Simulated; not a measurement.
## A ladder of settings on generalised stacking fault on (112) of a Nb-Li solid solution (54 atoms)

Aim: see how far forces, energy and pressure of generalised stacking fault on (112) of a Nb-Li solid solution (54 atoms) move when the settings change, and what each change costs. A setting counts as converged where the r.m.s. difference of forces stays under 1 % of the r.m.s. force.

Main program and level: unnamed code; Kohn-Sham DFT, PBE, PAW (set soft_2), plane waves.

This is a report of a sequence of runs, with most program output left out.

## (1) The structure

The cell holds 54 atoms: 30 Nb and 24 Li. Its edges and angles: a = 8.820 Å, b = 4.801 Å, c = 25.166 Å, α = 90.0°, β = 87.8°, γ = 90.0°. It derives from Nb and Li. Bcc Nb lattice (a = 3.3949 Å, the value set for the mixture), cell with z along [112], 3 x 1 x 3 periods; the third cell vector is tilted by 0.333 of 1/2<111> (its sense, twinning or antitwinning, isn't checked) and lengthened by 0.2 Å, so the cell holds one fault; displaced by a Gaussian of 0.01 Å; 24 of 54 Nb sites given to Li at random (lattice constant by Vegard's rule between Nb and Li).

Limits known from the start: The cell is under 6 Å thick along one periodic direction, so every atom has periodic images of itself close by, which move with it. The host structure and its lattice constant were typed by rule, without a check against the phase diagram.

## (2) Plane-wave single point

The first run fixes the reference, at a cutoff of 420 eV.

Contents of input.yaml:

```yaml
crystal:
  lattice:
    - [8.82021, 0.0, 0.0]
    - [0.0, 4.80111, 0.0]
    - [0.98001, 0.0, 25.14732]
  atoms:
    - { symbol: Nb, position: [0.55802, 0.99947, 0.99218] }
    - { symbol: Nb, position: [0.22195, 0.00111, 0.99115] }
    - { symbol: Li, position: [0.89088, 0.00176, 0.9917] }
    - { symbol: Nb, position: [0.77276, 0.49721, 0.05379] }
    - { symbol: Nb, position: [0.43898, 0.50134, 0.05439] }
    - { symbol: Li, position: [0.10576, 0.50079, 0.05474] }
    - { symbol: Li, position: [0.87597, 0.00146, 0.10948] }
    - { symbol: Li, position: [0.54207, 0.00013, 0.11046] }
[... 42 atom lines left out ...]
    - { symbol: Nb, position: [0.01114, 0.00062, 0.88076] }
    - { symbol: Nb, position: [0.78478, 0.49809, 0.93645] }
    - { symbol: Li, position: [0.45056, 0.50147, 0.93643] }
    - { symbol: Li, position: [0.11815, 0.50072, 0.93671] }
kpoints:
  mp_grid: { grid: [2, 4, 1] }
hamiltonian:
  xc: pbe
scf:
  occupations: { method: fermi_dirac, width: 0.1 }
output:
  forces: true
  stress: true
  populations: true
  dos:
    method: { smearing: { sigma: 0.15 } }
    de: 0.1
    projected: { site_lists: { Li: [Li], Nb: [Nb] } }
  eigenvalues: true
  write_density: true
  write_potential: true
  volumetric_format: npy
```

Launch:

```
$ dft run input.yaml --threads 4 --pin off --max-ram 8192MiB --backend cpu --events-out ev --progress --plain --runs-dir out
```

Run time: 2 min. Hardware: 4 threads of Arm Neoverse V1, shared host; peak memory 4.5 GiB.

The run gave:

```
free energy                             : -141453.5355 eV
free energy per atom                    : -2619.5099 eV/atom
SCF cycles                              : 9
pressure                                : -10.3 GPa
r.m.s. force component                  : 0.5183 eV/Å
longest force                           : 2.428 eV/Å
Fermi energy                            : 9.214 eV
levels partly filled by over 2 per cent : 143
spilling of the projection              : 0.008382
```

The r.m.s. force component of 0.52 eV/Å and the pressure of -10 GPa set the scale for the differences below.

## (3) RPW86 exchange with PBE correlation+rVV10

The model changes to rPW86 exchange with PBE correlation+rVV10: the semilocal functional is swapped along with the treatment of dispersion, so the differences belong to both.

This step: Kohn-Sham DFT, rPW86 exchange with PBE correlation+rVV10, PAW (set soft_2), plane waves.

input.yaml, the sections that differ from step 2:

```yaml
hamiltonian:
  xc: { exchange: rpw86, correlation: pbe }
  dispersion: rvv10
output:
  forces: true
  stress: true
  populations: intrinsic
  dos:
    method: { smearing: { sigma: 0.15 } }
    de: 0.1
    projected: { site_lists: { Li: [Li], Nb: [Nb] } }
  eigenvalues: true
# crystal, kpoints, scf: as in step 2
```

Wall time 2.1 min (4 threads); peak memory 4.9 GiB.

Keys that differ from the reference: hamiltonian.dispersion = "rvv10", hamiltonian.xc removed, hamiltonian.xc.correlation = "pbe" and hamiltonian.xc.exchange = "rpw86".

Forces differ from the reference by 69 meV/Å r.m.s., 13 % of their size; the pressure by +0.90 GPa.

## (4) Functional RPBE

This functional strengthens the gradient correction of exchange, which tends to weaken binding against PBE.

This step: Kohn-Sham DFT, RPBE, PAW (set soft_2), plane waves.

input.yaml, the sections that differ from step 3:

```yaml
hamiltonian:
  xc: rpbe
output:
  forces: true
  stress: true
  populations: true
  dos:
    method: { smearing: { sigma: 0.1 } }
    de: 0.1
    projected: { site_lists: { Li: [Li], Nb: [Nb] } }
  eigenvalues: true
# crystal, kpoints, scf: as in step 3
```

Wall time 1.8 min (4 threads); peak memory 4.5 GiB; 7 min of CPU time.

Forces differ from the reference by 23 meV/Å r.m.s., 4.5 % of their size; the pressure by +1.7 GPa.

## (5) Cutoff 300 eV

A lower cutoff means fewer plane waves; the question is what that does to the forces. It goes from 420 to 300 eV.

This step: Kohn-Sham DFT, PBE, PAW (set soft_2), plane waves.

Changes to input.yaml since step 4:

```diff
@@ -10,3 +10,3 @@
 hamiltonian:
-  xc: rpbe
+  xc: pbe
 scf:
@@ -22 +22,3 @@
   eigenvalues: true
+basis:
+  ecutwfc: "300 eV"
```

Elapsed: 70 s, on 4 threads; peak memory 3 GiB; 4.3 min of CPU time.

The program notes that the cutoff lies under the one recommended for these potentials.

Forces differ from the reference by 1.2 meV/Å r.m.s., 0.24 % of their size, well within a tolerance of 1 %; the energy by +19 meV/atom. The setting is coarser than the default on purpose.

## (6) Spin polarised

Spin is switched on, but no starting moments are typed.

input.yaml, the sections that differ from step 5:

```yaml
scf:
  occupations: { method: fermi_dirac, width: 0.1 }
  lower_state_search: "off"
output:
  forces: true
  stress: true
  populations: true
  dos:
    method: { smearing: { sigma: 0.08 } }
    de: 0.1
    projected: { site_lists: { Li: [Li], Nb: [Nb] } }
  eigenvalues: true
magnetization:
  spin_polarized: true
# crystal, kpoints, hamiltonian: as in step 5
# basis: removed
```

Wall time 7.8 min (4 threads); peak memory 6.5 GiB; 30 min of CPU time.

The program notes that spin was on with no starting moments.

Keys that differ from the reference: magnetization.spin_polarized = true and scf.lower_state_search = "off".

Forces differ from the reference by 0.013 meV/Å r.m.s., 0.0026 % of their size. It took 7.8 min and 34 cycles; the reference's time can't be set against it, since the two runs asked for unlike analyses. The run ended on the unpolarised solution; from a start without moments that doesn't show that none is preferred.

The run gave:

| Item | Value |
| --- | --- |
| free energy | -141453.5355 eV |
| free energy per atom | -2619.5099 eV/atom |
| SCF cycles | 34 |
| pressure | -10.3 GPa |
| r.m.s. force component | 0.5183 eV/Å |
| longest force | 2.428 eV/Å |
| Fermi energy | 9.214 eV |
| levels partly filled by over 2 per cent | 286 |
| spilling of the projection | 0.008382 |

Length of the force by element:

```
element  coordination  atoms  mean length of the force (eV/Å)  spread   least   most
     Li           all     24                            0.202  0.0832  0.0837  0.387
     Nb           all     30                            0.910   0.765   0.131   2.43
```

States in the cell by windows of 1 eV, zero at the Fermi level; the larger projections on atomic orbitals stand beside the total:

```
from (eV)  to (eV)  total up  total down  Nb d  Nb s  Li s
      -18       -6       0.0         0.0   0.0   0.0   0.0
       -6       -5       0.1         0.1   0.0   0.2   0.0
       -5       -4       1.8         1.8   0.1   2.7   0.6
       -4       -3       4.8         4.8   1.3   5.9   2.1
       -3       -2      17.0        17.0  21.0   8.3   4.2
       -2       -1      28.4        28.4  46.8   4.3   4.5
       -1        0      34.4        34.4  58.8   3.2   3.7
        0        1      26.8        26.8  42.5   3.0   3.0
        1        2      21.9        21.9  35.7   2.1   1.6
```

The curve was stored every 0.10 eV, coarse against its broadening of 0.08 eV, so these counts are rough.

The stored curve holds about 173 of the 462 electrons; the rest, give or take the few that broadening carries across the Fermi level, lie in deeper levels below its range.

The levels nearest the highest filled one (over half full), pooled over k-points and spins:

```
level less the highest filled one (eV)  occupation
                               -0.0124       0.577
                               -0.0124       0.577
                               -2.0e-4       0.547
                               -2.0e-4       0.547
                                     0       0.546
                                     0       0.546
                                0.0201       0.496
                                0.0201       0.496
                                0.0275       0.478
                                0.0275       0.478
                                0.0298       0.472
                                0.0298       0.472
```

## (7) Functional BLYP

BLYP pairs Becke exchange with LYP correlation, a common choice for molecules and liquids; it tends to underbind solids.

This step: Kohn-Sham DFT, BLYP, PAW (set soft_2), plane waves.

input.yaml, the sections that differ from step 6:

```yaml
hamiltonian:
  xc: blyp
scf:
  occupations: { method: fermi_dirac, width: 0.1 }
output:
  forces: true
  stress: true
  populations: true
  dos:
    method: { smearing: { sigma: 0.15 } }
    de: 0.1
    projected: { site_lists: { Li: [Li], Nb: [Nb] } }
  eigenvalues: true
# crystal, kpoints: as in step 6
# magnetization: removed
```

It took 1.8 min on 4 threads; peak memory 4.6 GiB; 7.1 min of CPU time.

Forces differ from the reference by 80 meV/Å r.m.s., 15 % of their size; the pressure by +2.5 GPa.

## (8) Support functions medium

With localised support functions most steps grow linearly with size, though the diagonalisation grows faster unless the density matrix is cut; this run measures error and cost at this size. The level medium gives here a grid of 36×24×108 points and a radius of 4.04 Å.

This step: Kohn-Sham DFT, PBE, PAW (set soft_2), localised support functions (medium).

input.yaml, the sections that differ from step 7:

```yaml
hamiltonian:
  xc: pbe
scf:
  occupations: { method: fermi_dirac, width: 0.1 }
  eigensolver: { kind: { support_functions: { accuracy: medium } } }
  mixing: { beta: 0.2 }
  max_iter: 150
output:
  forces: true
  stress: true
# crystal, kpoints: as in step 7
```

Wall time 2.9 min (4 threads); peak memory 2 GiB.

The program notes that the band table was not solved further than the SCF left it and it switched symmetry off.

Keys that differ from the reference: support_functions.accuracy = "medium", scf.max_iter = 150 and scf.mixing.beta = 0.2.

Forces differ from the reference by 1.0 meV/Å r.m.s., 0.20 % of their size, well within a tolerance of 1 %; the energy by -0.54 meV/atom. It took 2.9 min and 18 cycles; the reference's time can't be set against it, since the two runs asked for unlike analyses.

## (9) Another setting: total_charge = -1

Changed here: total_charge = -1.

This step: Kohn-Sham DFT, PBE, PAW (set soft_2), plane waves.

input.yaml, the sections that differ from step 8:

```yaml
scf:
  occupations: { method: fermi_dirac, width: 0.1 }
output:
  forces: true
  stress: true
  populations: intrinsic
  dos:
    method: { smearing: { sigma: 0.08 } }
    de: 0.1
    projected: { site_lists: { Li: [Li], Nb: [Nb] } }
  eigenvalues: true
total_charge: -1
# crystal, kpoints, hamiltonian: as in step 8
```

It took 2 min on 4 threads; peak memory 4.5 GiB; 7.5 min of CPU time.

Forces differ from the reference by 6.3 meV/Å r.m.s., 1.2 % of their size.

## (10) Cost against change

Differences are against the plane-wave reference (Kohn-Sham DFT, PBE, PAW (set soft_2), plane waves), whose r.m.s. force component is 0.518 eV/Å. Energies are set beside the reference only for runs with its functional, potentials and electron count. The program adds a Pulay correction for the finite basis to its stress, so pressure follows the cutoff otherwise than in a code without one. Times are for 4 threads of Arm Neoverse V1, shared host. The reference's time includes the DOS and grids, which some other runs skip.

```
                                      run  Δ force, r.m.s. (meV/Å)  share of r.m.s. force (%)  Δ energy (meV/atom)  Δ pressure (GPa)  cycles     time  host memory (GiB)
                                reference                        -                          -                    -                 -       9    2 min                4.5
rPW86 exchange with PBE correlation+rVV10                     68.6                       13.2                    -             0.901      10  2.1 min                4.9
                          functional RPBE                     23.1                       4.45                    -              1.71       9  1.8 min                4.5
                            cutoff 300 eV                     1.24                      0.238                 19.3           -0.0122       9     70 s                3.0
                         spin polarised §                    0.013                     0.0026                    0                 0      34  7.8 min                6.5
                          functional BLYP                     79.6                       15.4                    -              2.48      10  1.8 min                4.6
                 support functions medium                     1.04                      0.201               -0.541            0.0146      18  2.9 min                2.0
                        total_charge = -1                     6.27                       1.21                    -                 -      10    2 min                4.5
```

§ No starting moments were typed, so this run doesn't test for magnetism.

## (11) The reference in detail

The comparisons rest on this run, so its electronic structure is set out here.

Length of the force by element:

```
element  coordination  atoms  mean length of the force (eV/Å)  spread   least   most
     Li           all     24                            0.202  0.0832  0.0837  0.387
     Nb           all     30                            0.910   0.765   0.131   2.43
```

States in the cell by windows of 1 eV, zero at the Fermi level; the larger projections on atomic orbitals stand beside the total:

```
from (eV)  to (eV)  total  Nb d  Nb s  Li s
      -18       -6    0.0   0.0   0.0   0.0
       -6       -5    0.2   0.0   0.2   0.0
       -5       -4    4.0   0.1   3.0   0.8
       -4       -3   10.1   1.6   6.1   2.2
       -3       -2   34.9  22.0   8.0   4.3
       -2       -1   58.8  48.8   4.2   4.4
       -1        0   68.2  58.1   3.2   3.7
        0        1   52.7  41.8   2.9   2.9
```

The stored curve holds about 176 of the 462 electrons; the rest, give or take the few that broadening carries across the Fermi level, lie in deeper levels below its range.

The levels nearest the highest filled one (over half full), pooled over k-points and spins:

```
level less the highest filled one (eV)  occupation
                                -0.022         1.2
                               -0.0169        1.18
                               -0.0144        1.16
                               -0.0124        1.15
                               -2.0e-4        1.09
                                     0        1.09
                                0.0201       0.992
                                0.0275       0.956
                                0.0298       0.944
                                 0.035       0.918
                                0.0361       0.913
                                0.0426       0.881
```

(Continued in part 2 of 2.)

[Logs are printed without paths, hosts, clocks, repeated set-up lines and the standing remarks that a program may print on its own settings, such as how far it seeks lower states.]

[Hosts, paths, dates, database ids (printed as entryN), source tags and the programs' standing remarks are cut or masked in the printed files.]
